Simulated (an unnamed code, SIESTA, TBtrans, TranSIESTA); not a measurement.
# Green-function transport: two Cu(111) faces with their outer planes 4.4 Å apart, part 2 of 4

Which level of theory is enough for the transmission of two Cu(111) faces with their outer planes 4.4 Å apart? The current runs along the third cell vector; the first and last atoms are layers of the leads.

SIESTA 5.4.2, TranSIESTA 5.4.2, TBtrans 5.4.2 and the unnamed code; PBE, numerical atomic orbitals (DZP), PseudoDojo norm-conserving files converted to PSML; other levels are named step by step (the session's first sound run).

So far. Step 2 (One principal layer of the lead): SIESTA lists orbital radii in bohr. The longest on the lead's atoms, 6.29 bohr, is 3.33 Å, so two such orbitals overlap up to 6.66 Å; the nearest atoms of layers two apart are 8.54 Å apart. The projectors of the pseudopotentials let the Hamiltonian reach a little farther than the overlap. Step 3 (Self-consistent junction, 0 V, case PBE, DZP): The open region is not held to a fixed charge; it ends 0.0025 electron under neutrality, which is small.

In doubt: a PseudoDojo file used here is known to give poor structures and forces (step 4), which bears on pressures, cells, forces and phonons.

### Step 4. Transmission at zero bias, case PBE, DZP

This step: PBE, numerical atomic orbitals (DZP), PseudoDojo norm-conserving files converted to PSML; open system by non-equilibrium Green functions (TBtrans 5.4.2).

With the Hamiltonian fixed, the transmission follows on an energy grid along the real axis; no further self-consistency is needed.

The input, TBT.fdf:

```
TS.Voltage 0 eV
%block TBT.k
  20 0 0 0.0
  0 20 0 0.0
  0 0 1 0.0
%endblock TBT.k
%block TBT.Contour.line
  from -1.02 eV to 1.02 eV
  delta 0.04 eV
  method mid-rule
%endblock TBT.Contour.line
TBT.T.Bulk true
TBT.DOS.Gf true
TBT.T.Eig 0
TBT.Elecs.Eta 0.0001 eV
%include DEV.fdf
```

Started as:

```bash
$ OMP_NUM_THREADS=1 mpirun -n 4 tbtrans TBT.fdf > dzp.tbt0.out
```

Numbers of over 12 decimals in the logs are rounded to 6 here.

What it wrote:

```text
[set-up: chosen lines alone; mixer, timer, moment and ruler lines and repeats of a warning are left out throughout]
                           *  WELCOME TO TBtrans  *
reinit: Reading from file TBT.fdf
reinit: System Label: DEV
tbt: Number of transport k-points = 202
tbt: Electronic temperature (reference)             =  300.0000 K
tbt: No applied bias
tbt:           >> Electrodes <<
tbt: >> Left
tbt:   Chemical shift                               =    0.000000 eV
tbt:   Electronic temperature                       =  300.000000 K
tbt:   Electrode self-energy imaginary Eta          =  0.1000E-03 eV
tbt: >> Right
tbt:   Chemical shift                               =    0.000000 eV
tbt:   Electronic temperature                       =  300.000000 K
tbt:   Electrode self-energy imaginary Eta          =  0.1000E-03 eV
ts:              >> TBtrans contour <<
 Left principal cell is perfect!
 Right principal cell is perfect!
Region (6): [A]-device
  [ 4 -- 9 ]
  [ 1 -- 3 ]
  [ 4 -- 6 ]
  [ 10 -- 12 ]
  [ 7 -- 9 ]
Region (3): [TRI] device region
tbt: Estimated file size of DEV.TBT.nc: 9.089 MB
[...]
Currents (ensure entire Fermi function window):
Left -> Right, V [V] / I [A]:  0.00000     V /  0.00000     A
Left -> Right, V [V] / P [W]:  0.00000     V /  0.00000     W
```

Numbers from this step:

| Property | Result |
| --- | --- |
| transmission at the Fermi level | 0.1114 |
| open channels of the lead | 0.8022 |
| conductance | 0.1126 G₀ |
| conductance per area | 1.52e14 S/m² |

One spin. Table of transmission by energy, zero at the Fermi level:

energy (eV), transmission and a bar from the least value:
```
   -1.000      0.071 
   -0.920      0.074 #
   -0.800      0.081 ####
   -0.720      0.085 ######
   -0.600      0.092 #########
   -0.520      0.086 ######
   -0.440      0.091 ########
   -0.320      0.100 ############
   -0.240      0.106 ###############
   -0.160      0.113 #################
   -0.080      0.119 ####################
   -0.040      0.108 ###############
    0.000      0.111 #################
    0.040      0.115 ##################
    0.080      0.118 ###################
    0.160      0.109 ################
    0.240      0.115 ##################
    0.320      0.122 #####################
    0.440      0.134 ##########################
    0.520      0.141 #############################
    0.560      0.143 ##############################
    0.600      0.141 #############################
    0.720      0.128 ########################
    0.800      0.135 ##########################
    0.880      0.139 ############################
    0.920      0.134 ##########################
    1.000      0.138 ############################
```

At the mean Fermi level; k in fractions of b1, b2. Transmission by k, the first 40 of 202 rows:

| k1 | k2 | weight | t |
| --- | --- | --- | --- |
| -0.45 | -1.98e-17 | 0.005 | 0.01493 |
| -0.4 | 3.68e-18 | 0.005 | 0.04346 |
| -0.35 | -1.00e-17 | 0.005 | 0.07038 |
| -0.3 | -6.07e-18 | 0.005 | 0.1087 |
| -0.25 | -3.05e-18 | 0.005 | 0.1708 |
| -0.2 | 1.84e-18 | 0.005 | 0.2803 |
| -0.15 | -3.04e-18 | 0.005 | 0.4934 |
| -0.1 | 9.21e-19 | 0.005 | 0.9555 |
| -0.05 | 4.61e-19 | 0.005 | 3.11e-9 |
| 0 | 0 | 0.0025 | 2.95e-9 |
| 0.5 | 6.10e-18 | 0.0025 | 0.01108 |
| -0.45 | 0.05 | 0.005 | 0.01094 |
| -0.4 | 0.05 | 0.005 | 0.02758 |
| -0.35 | 0.05 | 0.005 | 0.05448 |
| -0.3 | 0.05 | 0.005 | 0.08487 |
| -0.25 | 0.05 | 0.005 | 0.1308 |
| -0.2 | 0.05 | 0.005 | 0.2078 |
| -0.15 | 0.05 | 0.005 | 0.346 |
| -0.1 | 0.05 | 0.005 | 0.6168 |
| -0.05 | 0.05 | 0.005 | 2.08e-7 |
| 0 | 0.05 | 0.005 | 3.11e-9 |
| 0.05 | 0.05 | 0.005 | 3.11e-9 |
| 0.1 | 0.05 | 0.005 | 2.08e-7 |
| 0.15 | 0.05 | 0.005 | 0.6168 |
| 0.2 | 0.05 | 0.005 | 0.346 |
| 0.25 | 0.05 | 0.005 | 0.2078 |
| 0.3 | 0.05 | 0.005 | 0.1308 |
| 0.35 | 0.05 | 0.005 | 0.08487 |
| 0.4 | 0.05 | 0.005 | 0.05449 |
| 0.45 | 0.05 | 0.005 | 0.02757 |
| 0.5 | 0.05 | 0.005 | 0.01093 |
| -0.45 | 0.1 | 0.005 | 7.23e-4 |
| -0.4 | 0.1 | 0.005 | 0.0107 |
| -0.35 | 0.1 | 0.005 | 0.03544 |
| -0.3 | 0.1 | 0.005 | 0.06319 |
| -0.25 | 0.1 | 0.005 | 0.09591 |
| -0.2 | 0.1 | 0.005 | 0.1466 |
| -0.15 | 0.1 | 0.005 | 0.2307 |
| -0.1 | 0.1 | 0.005 | 0.3738 |
| -0.05 | 0.1 | 0.005 | 0.6168 |

Mulliken DOS an atom, one spin over height of the atomic layer and energy from the Fermi level.

Values in states/eV, 22 rows by 6 columns, each cell a mean:
```
0.116 0.132 0.166 0.166 0.131 0.116
0.137 0.146 0.171 0.171 0.145 0.137
0.162 0.155 0.171 0.171 0.155 0.162
0.186 0.153 0.165 0.165 0.153 0.186
0.167 0.132 0.163 0.163 0.132 0.167
0.124 0.111 0.158 0.158 0.111 0.124
0.110 0.106 0.156 0.156 0.106 0.110
0.105 0.109 0.157 0.157 0.109 0.105
0.107 0.118 0.161 0.161 0.118 0.107
0.116 0.133 0.172 0.172 0.133 0.116
0.130 0.151 0.179 0.179 0.151 0.130
0.157 0.172 0.187 0.187 0.172 0.157
0.208 0.190 0.189 0.189 0.190 0.208
0.222 0.167 0.172 0.172 0.167 0.222
0.149 0.122 0.156 0.156 0.122 0.149
0.131 0.116 0.155 0.155 0.116 0.131
0.127 0.122 0.162 0.162 0.122 0.127
0.131 0.139 0.181 0.181 0.139 0.131
0.144 0.171 0.197 0.197 0.171 0.144
0.231 0.230 0.214 0.214 0.230 0.231
0.253 0.192 0.205 0.205 0.192 0.253
0.166 0.140 0.170 0.170 0.140 0.166
```
Columns: height of the atomic layer (Å) from 7.36 to 20.2 (not evenly spaced); rows upwards: energy from the Fermi level (eV) from -1 to 1.

One spin. Open channels of the lead against energy, zero at the Fermi level:

| energy (eV) | open channels of the lead |
| --- | --- |
| -1.000 | 0.617 |
| -0.960 | 0.652 |
| -0.880 | 0.682 |
| -0.840 | 0.682 |
| -0.800 | 0.682 |
| -0.720 | 0.712 |
| -0.680 | 0.712 |
| -0.640 | 0.712 |
| -0.560 | 0.712 |
| -0.520 | 0.697 |
| -0.440 | 0.727 |
| -0.400 | 0.727 |
| -0.360 | 0.727 |
| -0.280 | 0.787 |
| -0.240 | 0.802 |
| -0.200 | 0.802 |
| -0.120 | 0.802 |
| -0.080 | 0.802 |
| -0.040 | 0.802 |
| 0.000 | 0.802 |
| 0.040 | 0.802 |
| 0.080 | 0.802 |
| 0.120 | 0.802 |
| 0.200 | 0.787 |
| 0.240 | 0.787 |
| 0.280 | 0.787 |
| 0.360 | 0.787 |
| 0.400 | 0.787 |
| 0.440 | 0.817 |
| 0.520 | 0.817 |
| 0.560 | 0.817 |
| 0.640 | 0.847 |
| 0.680 | 0.847 |
| 0.720 | 0.847 |
| 0.800 | 0.847 |
| 0.840 | 0.847 |
| 0.880 | 0.847 |
| 0.960 | 0.832 |
| 1.000 | 0.832 |

One spin; device region. Density of states, device against energy, zero at the Fermi level; read off at these points:

energy (eV), density of states, device (states/eV) and a bar from the least value:
```
   -1.000       0.90 #######
   -0.960       0.90 #######
   -0.920       1.29 #####################
   -0.880       1.17 #################
   -0.840       1.51 ##############################
   -0.800       1.43 ###########################
   -0.720       1.08 #############
   -0.680       0.99 ##########
   -0.640       0.93 ########
   -0.560       0.88 ######
   -0.520       0.81 ###
   -0.440       0.81 ###
   -0.400       0.80 ###
   -0.360       0.79 ##
   -0.280       0.93 ########
   -0.240       1.13 ################
   -0.200       1.21 ##################
   -0.120       1.15 ################
   -0.080       1.11 ###############
   -0.040       1.00 ###########
    0.000       0.96 #########
    0.040       0.92 #######
    0.080       0.89 ######
    0.120       0.88 ######
    0.200       0.79 ##
    0.240       0.77 ##
    0.280       0.75 #
    0.360       0.73 
    0.400       0.73 
    0.440       0.76 #
    0.520       0.79 ##
    0.560       0.80 ###
    0.640       0.98 ##########
    0.680       1.01 ###########
    0.720       1.01 ###########
    0.800       0.97 #########
    0.840       0.95 ########
    0.880       0.91 #######
    0.960       0.83 ####
    1.000       0.81 ###
```

The conductance is 0.113 G0. By hand: With G0 = 2e²/h = 77.48 µS, G = 0.113 × 77.48 µS = 8.72 µS, a resistance of 115 kΩ a cell. Per area that is a resistance of 0.00658 Ω µm², or 5.65 fΩ m² once the contact resistance of the lead's 0.8022 channels (thermal mean) is taken off.

### Step 5. The same cell by plane waves

This step: PBE, plane waves with PAW; transmission by layers (unnamed code).

Plane waves have no basis tied to the atoms, so this run checks the orbital bases from outside. It uses PAW potentials and a periodic cell whose end atoms stand for the leads. Level: PBE, plane waves with PAW; transmission by layers.

The input, input.yaml:

```yaml
crystal:
  lattice:
    - [2.5738686835, 0.0, 0.0]
    - [1.2869343418, 2.2290356659, 0.0]
    - [0.0, 0.0, 27.5171047784]
  atoms:
    - { symbol: Cu, position: [0.0, 0.0, 0.0381863389] }
    - { symbol: Cu, position: [0.333333333, 0.333333333, 0.1145590168] }
    - { symbol: Cu, position: [0.666666667, 0.666666667, 0.1909316947] }
    - { symbol: Cu, position: [0.0, 0.0, 0.2673043726] }
    - { symbol: Cu, position: [0.333333333, 0.333333333, 0.3436770505] }
    - { symbol: Cu, position: [0.666666667, 0.666666667, 0.4200497284] }
    - { symbol: Cu, position: [0.0, 0.0, 0.5799502716] }
    - { symbol: Cu, position: [0.333333333, 0.333333333, 0.6563229495] }
    - { symbol: Cu, position: [0.666666667, 0.666666667, 0.7326956274] }
    - { symbol: Cu, position: [0.0, 0.0, 0.8090683053] }
    - { symbol: Cu, position: [0.333333333, 0.333333333, 0.8854409832] }
    - { symbol: Cu, position: [0.666666667, 0.666666667, 0.9618136611] }
kpoints:
  mp_grid: { grid: [10, 10, 1] }
hamiltonian:
  xc: pbe
scf:
  occupations: { method: fermi_dirac, width: 0.05 }
output:
  transmission: { leads: [[0, 3]], e_range: [-1.0, 1.0], de: 0.04, kmesh: [20, 20] }
  write_potential: true
  write_density: true
  volumetric_format: npy
```

Started as:

```bash
$ dft run input.yaml --threads 4 --pin off --max-ram 8192MiB --backend cpu --events-out ev --progress --plain --runs-dir out
```

What it wrote:

```text
Engine: dft, aarch64-unknown-linux-gnu
Pseudopotentials: kind: paw
Pseudopotential: Cu, paw, valence charge 19, recommended cutoff 420 eV (normal), Cu.paw
Functional definition: PBE
  parameter kappa = 0.804
  parameter beta = 0.066725
  exchange = pbe_x(kappa = kappa, mu = beta*pi^2/3)
  correlation = pbe_c(beta = beta)
Crystal: 12 atoms, lattice volume = 157.872 Å³
Basis set: ecut = 420 eV, 3157 PW (Γ)
Bands: 137, of which v1, the nominal top of the filled ones, is band 114 counted from 1 (113 counted from 0)
Symmetry: 12 space group operations
Space group: P-3m1 (ITA 164), of the structure as read, at distance tolerance 5.4e-5 Å
k-points: 14 of 100
Non-local potential: Cu, projectors of the file, l = 0: 3, l = 1: 2, l = 2: 3, l = 3: 1
PAW form: soft (Blöchl's): semilocal exchange-correlation on the pseudo side does not see the compensation charge
PAW one-centre angular grid: Cu, 590 points (default); XC on 64 Gauss nodes
Initial density: superposition of atomic densities (neutral atoms: chi_scale 0, normalization atom), corrected by the library's trained network
Initial wavefunctions: pseudopotential atomic-orbital guess
Functional: x = pbe(κ = 0.804, μ = 0.219515), c = pbe(β = 0.066725)
SCF iter   1: F=—  HF=-79501.137585 eV  |F-HF|=—  |Δ(HF+E_count)|=         —  Δρ=2.10e-3  dr2=6.72e-2  ethr=1.77e-3  ⟨swp⟩=5.1  Hψ=6006  notcnv=0  defer=97
preconditioner: auto → LDOS  [metal: Δε(μ)=0.043 eV  Ē_g=9.998 eV  σ=0.050 eV  W_gap=0.21  n_scr=54 (ndim 8)  ℏωp=34.0 eV  f_vac=0.075  D(μ)=4.16/eV (n_scr^D=18)  β→1.0]
SCF iter   2: F=—  HF=-79501.138163 eV  |F-HF|=—  |Δ(HF+E_count)|=   5.77e-4  Δρ=3.54e-3  dr2=2.41e-2  ethr=2.95e-5  ⟨swp⟩=2.0  Hψ=3137  notcnv=0  defer=191
SCF iter   3: F=—  HF=-79501.133879 eV  |F-HF|=—  |Δ(HF+E_count)|=   4.28e-3  Δρ=1.16e-3  dr2=2.59e-3  ethr=1.06e-5  ⟨swp⟩=2.0  Hψ=2662  notcnv=0  defer=191
SCF iter   4: F=—  HF=-79501.133661 eV  |F-HF|=—  |Δ(HF+E_count)|=   2.17e-4  Δρ=4.89e-4  dr2=4.67e-4  ethr=1.14e-6  ⟨swp⟩=2.1  Hψ=2696  notcnv=0  defer=191
SCF iter   5: F=—  HF=-79501.133639 eV  |F-HF|=—  |Δ(HF+E_count)|=   2.18e-5  Δρ=1.72e-4  dr2=5.22e-5  ethr=2.05e-7  ⟨swp⟩=2.1  Hψ=2446  notcnv=0  defer=191
SCF iter   6: F=—  HF=-79501.133658 eV  |F-HF|=—  |Δ(HF+E_count)|=   1.82e-5  Δρ=5.39e-5  dr2=1.06e-5  ethr=2.29e-8  ⟨swp⟩=2.1  Hψ=2694  notcnv=0  defer=191
SCF iter   7: F=—  HF=-79501.133659 eV  |F-HF|=—  |Δ(HF+E_count)|=   1.16e-6  Δρ=3.04e-5  dr2=2.65e-6  ethr=4.63e-9  ⟨swp⟩=2.0  Hψ=2615  notcnv=0  defer=191
SCF iter   8: F=—  HF=-79501.133659 eV  |F-HF|=—  |Δ(HF+E_count)|=   9.71e-8  Δρ=2.28e-5  dr2=1.61e-6  ethr=1.16e-9  ⟨swp⟩=2.1  Hψ=2553  notcnv=0  defer=191
SCF iter   9: F=—  HF=-79501.133659 eV  |F-HF|=—  |Δ(HF+E_count)|=   4.42e-8  Δρ=6.11e-6  dr2=1.02e-7  ethr=7.08e-10  ⟨swp⟩=1.3  Hψ=1787  notcnv=0  defer=191
SCF iter  10: F=-79501.133659 eV  HF=-79501.133659 eV  |F-HF|=1.35e-8  |Δ(HF+E_count)|=   5.06e-9  Δρ=2.71e-6  dr2=1.54e-8  ethr=4.39e-11  ⟨swp⟩=8.9  Hψ=6688  notcnv=0
SCF 1 converged in 10 iterations: F = -79501.133659 eV  dr2 = 1.54e-8
  greatest PAW one-centre occupation: 1.000 electrons in one spin orbital (limit 2), on the Cu atom at site 6 (counted from 0), in its partial waves of l = 0
transmission: 154 of 1540 steps passed
transmission: 309 of 1540 steps passed
[...]
transmission: 1540 of 1540 steps passed
SCF converged after 10 iterations
Free energy (F): -79501.133659 eV
Harris-Foulkes:  -79501.133659 eV  (|F-HF|=1.35e-8)
Internal energy: -79501.097757 eV  (E = F + TS)
E sigma→0 (E₀):  -79501.115708 eV
Entropy (-TS):   -0.035902 eV (-2.992 meV/atom)
Fermi energy:    14.580501 eV
--- Per-component energies (eV) ---
  E_band       = -4781.703605
  E_kinetic    = 3594.958626
  E_local      = -76942.996806  (includes V_loc(G=0)·N_el)
  E_nonlocal   = 4685.271055
  E_hartree    = 35348.920175
  E_xc         = -1070.403325
  E_vxc        = -1380.968239  (∫ρ·V_xc dr)
  E_paw        = -19961.884698  (= ΣΔE_a)
  E_vpaw       = -5435.825051  (= ΣTr[D̂ρ^β])
  E_aug_tail   = 0.003054  (compensation charges beyond the density's cutoff)
  E_ewald      = -25154.965837
  E_smearing   = -0.035902  (= −TS)
  E_closure    = -0.000000  (closes the sum)
  Σ components = -79501.133659   (vs F -79501.133659, Δ=0.00e0)
--- Band table (eV; the first three rows and the last of 14) ---
  k-point 0: bands = [... 110 lower, 12.8742, 12.8742, 12.9322, 12.9527, 12.9527, 13.0117, 13.0117, 13.0315, ... 19 higher]
  k-point 1: bands = [... 110 lower, 12.8140, 12.8792, 12.9357, 12.9582, 13.0185, 13.0396, 13.1746, 13.6205, ... 19 higher]
  k-point 2: bands = [... 110 lower, 12.8871, 12.9702, 13.0335, 13.0589, 13.1016, 13.4115, 13.8333, 14.5628, ... 19 higher]
  k-point 13: bands = [... 110 lower, 16.4369, 16.7016, 17.0368, 17.5183, 17.9703, 18.5191, 18.7777, 18.9821, ... 19 higher]
--- Transmission ---
  basis      : 55 plane waves across, 35 finite elements along
  points     : 44, standing for a mesh of 20 x 20
  energies   : 51 from -1.000000 to 1.000000 eV about the Fermi level, 0.040000 eV apart; the leads are filled to 0.000000 eV, and channels, transmission and decay are at 0.000000 eV
  crystal 0  : Cu3, at the sites [0, 3], period 6.3047 Å, over 25.22 Å; its Hamiltonian steps by up to 1001.7 meV: too much for a lead, lay more layers or, if its atoms are ordered, name the step of that order
    offset         : up to 0.0000 Å between an atom of the period and one for which it stands
    channels       : 8.025000e-1 a spin
    conductance    : none, the energies end too early or step too widely for 300 K: set another output.transmission.e_range or a lower de, or, where they end at an eighth of basis.ecutwfc, a higher one
    slowest decay  : 0.0519 /Å at (0.1000, 0.0500)
  junction   : crystal 0 to crystal 0, 0.70 to 21.91 Å
    transmission   : 1.005851e-1 a spin
    conductance    : none, the energies end too early or step too widely for 300 K: set another output.transmission.e_range or a lower de, or, where they end at an eighth of basis.ecutwfc, a higher one
```

It took 27 s on 4 threads; peak memory 0.79 GiB; 1.7 min of CPU time.

Numbers from this step:

| Quantity | Value |
| --- | --- |
| free energy | -79501.1337 eV |
| transmission at the Fermi level | 0.1006 |

One spin. Table of transmission by energy, zero at the Fermi level:

energy (eV), transmission and a bar from the least value:
```
   -1.000      0.065 
   -0.920      0.068 #
   -0.800      0.073 ####
   -0.720      0.077 ######
   -0.600      0.084 #########
   -0.520      0.078 ######
   -0.440      0.082 ########
   -0.320      0.087 ##########
   -0.240      0.096 ##############
   -0.160      0.103 #################
   -0.080      0.109 ####################
   -0.040      0.098 ###############
    0.000      0.101 ################
    0.040      0.104 ##################
    0.080      0.106 ###################
    0.160      0.095 ##############
    0.240      0.103 ##################
    0.320      0.110 #####################
    0.440      0.121 ##########################
    0.520      0.128 #############################
    0.560      0.130 ##############################
    0.600      0.128 #############################
    0.720      0.112 ######################
    0.800      0.121 ##########################
    0.880      0.124 ###########################
    0.920      0.116 ########################
    1.000      0.123 ###########################
```

One spin. Open channels of the lead against energy, zero at the Fermi level:

energy (eV), open channels of the lead and a bar from the least value:
```
   -1.000      0.618 
   -0.960      0.623 #
   -0.880      0.652 ####
   -0.840      0.682 #######
   -0.800      0.682 #######
   -0.720      0.713 ###########
   -0.680      0.713 ###########
   -0.640      0.713 ###########
   -0.560      0.713 ###########
   -0.520      0.698 #########
   -0.440      0.728 #############
   -0.400      0.728 #############
   -0.360      0.728 #############
   -0.280      0.787 ####################
   -0.240      0.802 #####################
   -0.200      0.802 #####################
   -0.120      0.802 #####################
   -0.080      0.802 #####################
   -0.040      0.802 #####################
    0.000      0.802 #####################
    0.040      0.802 #####################
    0.080      0.772 ##################
    0.120      0.772 ##################
    0.200      0.787 ####################
    0.240      0.787 ####################
    0.280      0.787 ####################
    0.360      0.787 ####################
    0.400      0.818 #######################
    0.440      0.818 #######################
    0.520      0.877 ##############################
    0.560      0.877 ##############################
    0.640      0.848 ###########################
    0.680      0.848 ###########################
    0.720      0.848 ###########################
    0.800      0.848 ###########################
    0.840      0.848 ###########################
    0.880      0.848 ###########################
    0.960      0.833 #########################
    1.000      0.833 #########################
```

The transmission at the Fermi level is 0.101.

The transmission at the Fermi level comes to 0.101.

(Part 2 of 4 ends here.)

[Logs are printed without paths, hosts, clocks, repeated set-up lines and the standing remarks that a program may print on its own settings, such as how far it seeks lower states.]

[Hosts, paths, dates, database ids (printed as entryN), source tags and the programs' standing remarks are cut or masked in the printed files.]

[The hand estimate by Mott's formula is printed only where it lies within 25 % of the full integral.]
